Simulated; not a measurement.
# Thickness series of a Hf/Li2O/Hf junction, part 4 of 6

How fast does the current through Hf/Li2O/Hf fall with each added layer? Both electrodes are Hf hcp(0001); the barrier is Li2O fluorite(111) (whole trilayers). In the first transport cell, after relaxation, the nearest pair of electrode and barrier is Hf–Li at 3.46 Å, at a slant, at the lower face and Hf–Li at 3.69 Å, at a slant, at the upper one. All share a net of side 3.2 Å, which strains the lower electrode by +0.0 % and the barrier by -2.3 %, against typed lattice constants near PBE's. The first steps treat the bulk electrodes alone.

PBE DFT, plane waves, PAW files (the session's first sound run).

So far, transmission at the Fermi level (a spin, zone mean): step 4 (T(E) of the junction) 0.00889.

### Step 5. Conductance, atomic planes in the barrier 6, gap between the electrodes 10.22 Å

Level of this step: PBE DFT, plane waves, PAW files; ballistic transmission by layer matching between semi-infinite leads.

System of this step: Hf/Li2O/Hf. The cell holds 28 atoms: 22 Hf, 4 Li and 2 O. Cell: a = 3.200 Å, b = 3.200 Å, c = 74.692 Å, α = 90.0°, β = 90.0°, γ = 120.0°. Regions: left electrode, 11 atoms (11 Hf); barrier, 6 atoms (4 Li and 2 O); right electrode, 11 atoms (11 Hf). Vacuum lies along c.

The conductance needs T(E) within ten thermal energies of the Fermi level, on steps under 1.5 kT, and a finer mesh (30×30), since the current can rest on few wavevectors.

The input, input.yaml:

```yaml
crystal:
  lattice:
    - [3.2, 0.0, 0.0]
    - [-1.6, 2.7712812921, 0.0]
    - [0.0, 0.0, 74.6915357029]
  atoms:
    - { symbol: Hf, position: [0.33333333, 0.66666667, 0.0937187853] }
    - { symbol: Hf, position: [0.0, 0.0, 0.1277158047] }
    - { symbol: Hf, position: [0.33333333, 0.66666667, 0.1617128241] }
    - { symbol: Hf, position: [0.0, 0.0, 0.1957098435] }
    - { symbol: Hf, position: [0.33333333, 0.66666667, 0.229706863] }
    - { symbol: Hf, position: [0.0, 0.0, 0.2637038824] }
    - { symbol: Hf, position: [0.33333333, 0.66666667, 0.2977009018] }
    - { symbol: Hf, position: [0.0, 0.0, 0.3316979212] }
    - { symbol: Hf, position: [0.33333333, 0.66666667, 0.3656949406] }
    - { symbol: Hf, position: [0.0, 0.0, 0.39969196] }
    - { symbol: Hf, position: [0.33333333, 0.66666667, 0.4315599433] }
    - { symbol: Li, position: [0.66666667, 0.33333333, 0.4706965589] }
    - { symbol: O, position: [0.0, 0.0, 0.4799285796] }
    - { symbol: Li, position: [0.33333333, 0.66666667, 0.4889302634] }
    - { symbol: Li, position: [0.0, 0.0, 0.5073814661] }
    - { symbol: O, position: [0.33333333, 0.66666667, 0.5159700601] }
    - { symbol: Li, position: [0.66666667, 0.33333333, 0.5256809774] }
    - { symbol: Hf, position: [0.0, 0.0, 0.5684245839] }
    - { symbol: Hf, position: [0.66666667, 0.33333333, 0.60030804] }
    - { symbol: Hf, position: [0.0, 0.0, 0.6343050594] }
    - { symbol: Hf, position: [0.66666667, 0.33333333, 0.6683020788] }
    - { symbol: Hf, position: [0.0, 0.0, 0.7022990982] }
    - { symbol: Hf, position: [0.66666667, 0.33333333, 0.7362961176] }
    - { symbol: Hf, position: [0.0, 0.0, 0.770293137] }
    - { symbol: Hf, position: [0.66666667, 0.33333333, 0.8042901565] }
    - { symbol: Hf, position: [0.0, 0.0, 0.8382871759] }
    - { symbol: Hf, position: [0.66666667, 0.33333333, 0.8722841953] }
    - { symbol: Hf, position: [0.0, 0.0, 0.9062812147] }
kpoints:
  mp_grid: { grid: [12, 12, 1] }
scf:
  occupations: { method: fermi_dirac, width: 0.1 }
  max_iter: 150
hamiltonian:
  xc: pbe
output:
  transmission:
    kmesh: [30, 30]
    e_range: [-0.26, 0.27]
    de: 0.0375
    leads: [[4, 6], [22, 24]]
```

Launch:

```
$ dft run input.yaml --threads 4 --pin off --max-ram 10240MiB --backend cpu --events-out ev --progress --plain --runs-dir out
```

Numbers of over 12 decimals in the logs are rounded to 6 here.

What it wrote:

```text
[...]
Crystal: 28 atoms, lattice volume = 662.372 Å³
Basis set: ecut = 420 eV, 13113 PW (Γ)
Bands: 358, of which v1, the nominal top of the filled ones, is band 298 counted from 1 (297 counted from 0)
Symmetry: 6 space group operations
[...]
k-points: 19 of 144 (time reversal used)
[...]
SCF iter   1: F=—  HF=-347826.430302 eV  |F-HF|=—  |Δ(HF+E_count)|=         —  Δρ=1.16e-2  dr2=1.18e2  ethr=1.77e-3  ⟨swp⟩=5.1  Hψ=20654  notcnv=0  defer=213
[...]
SCF iter  10: F=-347825.767260 eV  HF=-347825.767260 eV  |F-HF|=5.44e-8  |Δ(HF+E_count)|=   7.11e-8  Δρ=1.74e-6  dr2=8.02e-8  ethr=1.68e-11  ⟨swp⟩=12.5  Hψ=27464  notcnv=0
SCF 1 converged in 10 iterations: F = -347825.767260 eV  dr2 = 8.02e-8
[...]
transmission: 509 of 5005 steps passed
transmission: 1004 of 5005 steps passed
[...]
transmission: 5005 of 5005 steps passed
SCF converged after 10 iterations
Free energy (F): -347825.767260 eV
[...]
Internal energy: -347824.973664 eV  (E = F + TS)
E sigma→0 (E₀):  -347825.370462 eV
Entropy (-TS):   -0.793596 eV (-28.343 meV/atom)
Fermi energy:    14.342437 eV
[...]
--- Band table (eV; the first three rows and the last of 19) ---
  k-point 0: bands = [... 294 lower, 15.3294, 15.3294, 15.3319, 15.3319, 15.3475, 15.3475, 15.3477, 15.3477, ... 56 higher]
  k-point 1: bands = [... 294 lower, 15.0507, 15.0609, 15.0612, 15.0653, 15.1253, 15.1261, 15.1617, 15.1713, ... 56 higher]
  k-point 2: bands = [... 294 lower, 14.4558, 14.4589, 14.5903, 14.6321, 14.6585, 14.6813, 14.9157, 14.9166, ... 56 higher]
  k-point 18: bands = [... 294 lower, 13.3143, 13.3143, 14.1739, 14.1756, 14.2009, 14.2017, 14.2298, 14.2403, ... 56 higher]
--- Transmission ---
  basis      : 85 plane waves across, 55 finite elements along
  points     : 91, standing for a mesh of 30 x 30
  filling    : by the input's occupations and mesh, since the crystals that have channels conduct as metals do. If one of these is a semiconductor, that mesh has misplaced its level
[...]
filled         : 25.0 meV under the level at which it is neutral
    channels       : 6.733333e-1 a spin
    conductance    : 5.8149e14 S/m² at 300 K; may be off by some 0.1 % by where its bands' edges are placed, 7.5 % from the k-mesh, 1.8 % from the distance to neutral
    slowest decay  : 0.0552 /Å at (0.2000, 0.0000)
[...]
filled         : 24.6 meV under the level at which it is neutral
    channels       : 6.733333e-1 a spin
[...]
slowest decay  : 0.0554 /Å at (0.2000, 0.0000)
  junction   : crystal 0 to crystal 1, 20.27 to 53.03 Å
    transmission   : 3.984937e-2 a spin
    conductance    : 3.6691e13 S/m² at 300 K (3.6490e13 on every other point, 3.6861e13 on every other energy)
    error estimate : 0.5 % from the energy spacing and 0.7 % from band edges of the leads and from resonances (wavevectors taken as independent; lower de), 13.0 % from the k-mesh, 40.3 % from the steps of its leads' Hamiltonians or their offsets (lay more layers), 0.5 % from the distance to neutral
    resistance     : 2.5539e-2 Ω µm² beyond half of each lead's own
```

It took 9.5 min on 4 threads of Arm Neoverse V1, shared host; peak memory 6 GiB; 35 min of CPU time.

Numbers from this step:

| Item | Value |
| --- | --- |
| free energy | -347825.7673 eV |
| Fermi energy | 14.34 eV |
| transmission at the Fermi level (a spin, zone mean) | 0.03985 |
| channels of the lower lead | 0.6733 |
| channels of the upper lead | 0.6733 |
| potential step in the lower lead | 32 meV |
| ballistic conductance of the lower lead | 5.81e14 S/m² |
| potential step in the upper lead | 31.9 meV |
| ballistic conductance of the upper lead | 5.83e14 S/m² |
| junction conductance | 3.67e13 S/m² |
| error estimates by source, in the log's order | 0.5, 0.7, 13, 40.3, 0.5 % |
| resistance-area product beyond the leads | 0.02554 Ω um² |

One spin. Transmission, zone mean against energy, zero at the Fermi level:

```csv
energy (eV),"transmission, zone mean"
-0.260,0.0502
-0.223,0.0426
-0.185,0.0482
-0.147,0.0433
-0.110,0.0483
-0.072,0.0416
-0.035,0.0435
0.003,0.0398
0.040,0.0431
0.077,0.0387
0.115,0.0495
0.152,0.0306
0.190,0.0316
0.228,0.0277
0.265,0.0261
```

One spin. The open channels, zone mean, lower lead = upper lead by energy, zero at the Fermi level:

```csv
energy (eV),"open channels, zone mean, lower lead = upper lead"
-0.260,0.513
-0.223,0.52
-0.185,0.618
-0.147,0.618
-0.110,0.644
-0.072,0.624
-0.035,0.64
0.003,0.673
0.040,0.68
0.077,0.707
0.115,0.72
0.152,0.792
0.190,0.887
0.228,0.967
0.265,1.04
```

Transmission over k1 and k2. At 0.0025 eV from the Fermi level; zeros and values more than six decades under the largest are shown at that floor.

log10 of the mean of each cell; the least values stand at a floor. Values, 12 rows by 16 columns:
```
-6.1 -6.1 -6.1 -4.9 -4.4 -4.8 -6.1 -6.1 -6.1 -6.1 -3.2 -2.7 -2.9 -2.7 -3.0 -3.8
-3.7 -6.1 -6.1 -6.1 -6.1 -6.1 -6.1 -6.1 -6.1 -6.1 -3.2 -2.8 -3.3 -3.5 -3.4 -2.7
-3.3 -5.3 -6.1 -6.1 -6.1 -6.1 -6.1 -6.1 -6.1 -6.1 -6.1 -3.2 -2.9 -3.1 -3.3 -2.8
-3.2 -5.3 -6.1 -6.1 -2.2 -1.2 -1.1 -1.2 -1.4 -2.7 -6.1 -5.2 -3.6 -2.8 -2.9 -2.6
-6.1 -6.1 -6.1 -6.1 -1.6 -1.0 -0.5 -0.3 -0.5 -1.0 -1.7 -6.1 -6.1 -6.1 -6.1 -6.1
-6.1 -6.1 -6.1 -6.1 -1.9 -1.1 -0.4 -0.1 -0.1 -0.3 -1.0 -1.8 -6.1 -6.1 -6.1 -6.1
-6.1 -6.1 -6.1 -6.1 -6.1 -1.5 -0.9 -0.3 -0.1 -0.2 -0.6 -1.2 -6.1 -6.1 -6.1 -6.1
-3.1 -3.2 -3.1 -4.1 -6.1 -6.1 -1.7 -1.1 -0.7 -0.6 -1.0 -1.1 -6.1 -6.1 -6.1 -6.1
-2.8 -3.0 -3.0 -2.8 -3.6 -5.1 -6.1 -6.1 -1.8 -1.3 -1.3 -2.2 -6.1 -6.1 -6.1 -4.2
-2.8 -2.9 -3.4 -3.1 -2.8 -3.1 -6.1 -6.1 -6.1 -6.1 -6.1 -6.1 -6.1 -6.1 -6.1 -4.9
-3.3 -3.1 -3.3 -3.1 -3.2 -2.9 -6.1 -6.1 -6.1 -6.1 -6.1 -6.1 -6.1 -6.1 -6.1 -6.1
-6.1 -3.9 -2.8 -2.8 -2.8 -2.8 -6.1 -6.1 -6.1 -6.1 -3.9 -3.3 -3.5 -3.4 -6.1 -6.1
```
Columns: k1 (b1) from -0.5 to 0.467; rows upwards: k2 (b2) from -0.5 to 0.467.

G = 3.7e13 S/m² (1/G = 0.0273 Ω µm²). The largest error estimate is 40 %, from the leads' potential steps. In the worse lead the potential repeats within 32 meV, which the program flags as too much for a lead, so G carries that doubt. By hand, Landauer's formula with T at one energy: G = (e²/h) ΣT / A = 3.874e-5 S × 0.0797 / 8.868 Å² = 3.5e13 S/m², with T summed over both spins. The printed value averages T over the Fermi window and is 1.1 times this.

### Step 6. Conductance, 31 atoms

System of this step: Hf/Li2O/Hf. The cell holds 31 atoms: 22 Hf, 6 Li and 3 O. Cell: a = 3.200 Å, b = 3.200 Å, c = 77.411 Å, α = 90.0°, β = 90.0°, γ = 120.0°. Regions: left electrode, 11 atoms (11 Hf); barrier, 9 atoms (6 Li and 3 O); right electrode, 11 atoms (11 Hf). Vacuum lies along c.

Barrier layers are added or taken out in the middle, and the relaxed faces stay.

The input, input.yaml:

```yaml
crystal:
  lattice:
    - [3.2, 0.0, 0.0]
    - [-1.6, 2.7712812921, 0.0]
    - [0.0, 0.0, 77.4106077369]
  atoms:
    - { symbol: Hf, position: [0.33333333, 0.66666667, 0.0904268834] }
    - { symbol: Hf, position: [0.0, 0.0, 0.1232297468] }
    - { symbol: Hf, position: [0.33333333, 0.66666667, 0.1560326101] }
    - { symbol: Hf, position: [0.0, 0.0, 0.1888354735] }
    - { symbol: Hf, position: [0.33333333, 0.66666667, 0.2216383369] }
    - { symbol: Hf, position: [0.0, 0.0, 0.2544412003] }
    - { symbol: Hf, position: [0.33333333, 0.66666667, 0.2872440636] }
    - { symbol: Hf, position: [0.0, 0.0, 0.320046927] }
    - { symbol: Hf, position: [0.33333333, 0.66666667, 0.3528497904] }
    - { symbol: Hf, position: [0.0, 0.0, 0.3856526537] }
    - { symbol: Hf, position: [0.33333333, 0.66666667, 0.416401264] }
    - { symbol: Li, position: [0.66666667, 0.33333333, 0.4541631937] }
    - { symbol: O, position: [0.0, 0.0, 0.4630709367] }
    - { symbol: Li, position: [0.33333333, 0.66666667, 0.4717564335] }
    - { symbol: Li, position: [0.0, 0.0, 0.4895595319] }
    - { symbol: O, position: [0.33333333, 0.66666667, 0.4979925483] }
    - { symbol: Li, position: [0.66666667, 0.33333333, 0.5069346295] }
    - { symbol: Li, position: [0.33333333, 0.66666667, 0.5246848476] }
    - { symbol: O, position: [0.66666667, 0.33333333, 0.5329717646] }
    - { symbol: Li, position: [0.0, 0.0, 0.5423415828] }
    - { symbol: Hf, position: [0.33333333, 0.66666667, 0.5835838066] }
    - { symbol: Hf, position: [0.0, 0.0, 0.6143473463] }
    - { symbol: Hf, position: [0.33333333, 0.66666667, 0.6471502096] }
    - { symbol: Hf, position: [0.0, 0.0, 0.679953073] }
    - { symbol: Hf, position: [0.33333333, 0.66666667, 0.7127559364] }
    - { symbol: Hf, position: [0.0, 0.0, 0.7455587997] }
    - { symbol: Hf, position: [0.33333333, 0.66666667, 0.7783616631] }
    - { symbol: Hf, position: [0.0, 0.0, 0.8111645265] }
    - { symbol: Hf, position: [0.33333333, 0.66666667, 0.8439673899] }
    - { symbol: Hf, position: [0.0, 0.0, 0.8767702532] }
    - { symbol: Hf, position: [0.33333333, 0.66666667, 0.9095731166] }
kpoints:
  mp_grid: { grid: [12, 12, 1] }
scf:
  occupations: { method: fermi_dirac, width: 0.1 }
  max_iter: 150
hamiltonian:
  xc: pbe
output:
  transmission:
    kmesh: [30, 30]
    e_range: [-0.26, 0.27]
    de: 0.0375
    leads: [[4, 6], [25, 27]]
```

What it wrote:

```text
[...]
Crystal: 31 atoms, lattice volume = 686.485 Å³
Basis set: ecut = 420 eV, 13603 PW (Γ)
Bands: 365, of which v1, the nominal top of the filled ones, is band 304 counted from 1 (303 counted from 0)
Symmetry: 6 space group operations
[...]
k-points: 19 of 144 (time reversal used)
[...]
SCF iter   1: F=—  HF=-348806.249420 eV  |F-HF|=—  |Δ(HF+E_count)|=         —  Δρ=1.12e-2  dr2=1.11e2  ethr=1.77e-3  ⟨swp⟩=5.4  Hψ=21155  notcnv=0  defer=222
[...]
SCF iter  10: F=-348805.608569 eV  HF=-348805.608569 eV  |F-HF|=5.59e-8  |Δ(HF+E_count)|=   3.41e-8  Δρ=2.15e-6  dr2=9.48e-8  ethr=1.64e-11  ⟨swp⟩=11.3  Hψ=30331  notcnv=0
SCF 1 converged in 10 iterations: F = -348805.608569 eV  dr2 = 9.48e-8
[...]
transmission: 536 of 5278 steps passed
transmission: 1058 of 5278 steps passed
[...]
transmission: 5278 of 5278 steps passed
SCF converged after 10 iterations
Free energy (F): -348805.608569 eV
[...]
Internal energy: -348804.812519 eV  (E = F + TS)
E sigma→0 (E₀):  -348805.210544 eV
Entropy (-TS):   -0.796050 eV (-25.679 meV/atom)
Fermi energy:    13.977024 eV
[...]
--- Band table (eV; the first three rows and the last of 19) ---
  k-point 0: bands = [... 300 lower, 14.9641, 14.9641, 14.9669, 14.9669, 14.9822, 14.9822, 14.9824, 14.9824, ... 57 higher]
  k-point 1: bands = [... 300 lower, 14.6871, 14.6940, 14.6957, 14.6966, 14.7600, 14.7607, 14.7976, 14.8026, ... 57 higher]
  k-point 2: bands = [... 300 lower, 14.0908, 14.0927, 14.2386, 14.2545, 14.2964, 14.3024, 14.5504, 14.5511, ... 57 higher]
  k-point 18: bands = [... 300 lower, 12.9489, 12.9489, 13.8084, 13.8103, 13.8355, 13.8364, 13.8642, 13.8751, ... 57 higher]
--- Transmission ---
  basis      : 85 plane waves across, 58 finite elements along
  points     : 91, standing for a mesh of 30 x 30
[...]
filled         : 23.7 meV under the level at which it is neutral
    channels       : 6.733333e-1 a spin
[...]
slowest decay  : 0.0562 /Å at (0.2000, 0.0000)
[...]
filled         : 25.0 meV under the level at which it is neutral
    channels       : 6.733333e-1 a spin
[...]
slowest decay  : 0.0550 /Å at (0.2000, 0.0000)
  junction   : crystal 0 to crystal 1, 19.12 to 54.60 Å
    transmission   : 1.192061e-2 a spin
[...]
resistance     : 8.9575e-2 Ω µm² beyond half of each lead's own
```

Wall time 11 min (4 threads); peak memory 6.2 GiB; 42 min of CPU time.

Numbers from this step:

- free energy: -348805.6086 eV
- Fermi energy: 13.98 eV
- transmission at the Fermi level (a spin, zone mean): 0.01192
- potential step in the lower lead: 87.4 meV
- ballistic conductance of the lower lead: 5.82e14 S/m²
- potential step in the upper lead: 26.1 meV
- ballistic conductance of the upper lead: 5.82e14 S/m²
- junction conductance: 1.10e13 S/m²
- error estimates by source, in the log's order: 0.2, 3.2, 20.3, 97.7, 5.7 %
- resistance-area product beyond the leads: 0.08958 Ω um²

One spin. The transmission, zone mean by energy, zero at the Fermi level:

```csv
energy (eV),"transmission, zone mean"
-0.260,0.0134
-0.223,0.0147
-0.185,0.0146
-0.147,0.0189
-0.110,0.0139
-0.072,0.0158
-0.035,0.0132
0.003,0.0119
0.040,0.0116
0.077,0.0120
0.115,0.00665
0.152,0.00719
0.190,0.00563
0.228,0.00486
0.265,0.00682
```

One spin. The open channels, zone mean by energy, zero at the Fermi level:

```csv
energy (eV),lower lead,upper lead
-0.260,0.513,0.513
-0.223,0.533,0.52
-0.185,0.618,0.618
-0.147,0.618,0.618
-0.110,0.644,0.644
-0.072,0.624,0.624
-0.035,0.64,0.64
0.003,0.673,0.673
0.040,0.68,0.68
0.077,0.707,0.707
0.115,0.72,0.72
0.152,0.792,0.792
0.190,0.873,0.887
0.228,0.967,0.967
0.265,1.04,1.04
```

Transmission over k1 and k2. At 0.0025 eV from the Fermi level; zeros and values more than six decades under the largest are shown at that floor.

log10 of the mean of each cell; the least values stand at a floor. Values, 12 rows by 16 columns:
```
-6.3 -6.3 -6.3 -6.3 -6.0 -6.3 -6.3 -6.3 -6.3 -6.3 -5.0 -4.5 -4.4 -4.3 -4.8 -6.0
-5.3 -6.3 -6.3 -6.3 -6.3 -6.3 -6.3 -6.3 -6.3 -6.3 -4.9 -4.6 -4.6 -4.4 -4.9 -4.4
-5.1 -6.3 -6.3 -6.3 -6.3 -6.3 -6.3 -6.3 -6.3 -6.3 -6.3 -5.1 -4.4 -4.3 -4.3 -4.5
-5.0 -6.3 -6.3 -6.3 -3.2 -2.0 -1.7 -1.6 -2.4 -3.6 -6.3 -6.3 -5.4 -4.5 -4.8 -4.4
-6.3 -6.3 -6.3 -6.3 -2.5 -1.5 -1.2 -0.9 -1.1 -1.7 -2.6 -6.3 -6.3 -6.3 -6.3 -6.3
-6.3 -6.3 -6.3 -6.3 -2.9 -1.6 -1.1 -0.5 -0.4 -0.9 -1.5 -2.8 -6.3 -6.3 -6.3 -6.3
-6.3 -6.3 -6.3 -6.3 -6.3 -2.1 -1.5 -0.9 -0.5 -0.7 -1.3 -1.8 -6.3 -6.3 -6.3 -6.3
-4.8 -5.2 -4.8 -5.7 -6.3 -6.3 -2.6 -1.6 -1.3 -1.4 -1.4 -1.8 -6.3 -6.3 -6.3 -6.3
-4.6 -4.7 -4.7 -4.6 -5.5 -6.3 -6.3 -6.3 -2.8 -2.2 -2.3 -3.2 -6.3 -6.3 -6.3 -5.9
-4.6 -4.2 -4.5 -4.2 -4.5 -4.8 -6.3 -6.3 -6.3 -6.3 -6.3 -6.3 -6.3 -6.3 -6.3 -6.3
-4.9 -5.1 -4.9 -4.2 -4.9 -4.7 -6.3 -6.3 -6.3 -6.3 -6.3 -6.3 -6.3 -6.3 -6.3 -6.3
-6.3 -6.1 -4.5 -4.6 -4.6 -4.5 -6.3 -6.3 -6.3 -6.3 -5.5 -5.1 -5.3 -5.1 -6.3 -6.3
```
Columns: k1 (b1) from -0.5 to 0.467; rows upwards: k2 (b2) from -0.5 to 0.467.

G = 1.1e13 S/m² (1/G = 0.0913 Ω µm²), 0.30 times the step before of this kind. The largest error estimate is 98 %, from the leads' potential steps. In the worse lead the potential repeats within 87 meV, which the program flags as too much for a lead, so G carries that doubt.

(Continued in part 5 of 6.)

[Logs are printed without paths, hosts, clocks, repeated set-up lines and the standing remarks that a program may print on its own settings, such as how far it seeks lower states.]

[Hosts, paths, dates, database ids (printed as entryN), source tags and the programs' standing remarks are cut or masked in the printed files.]
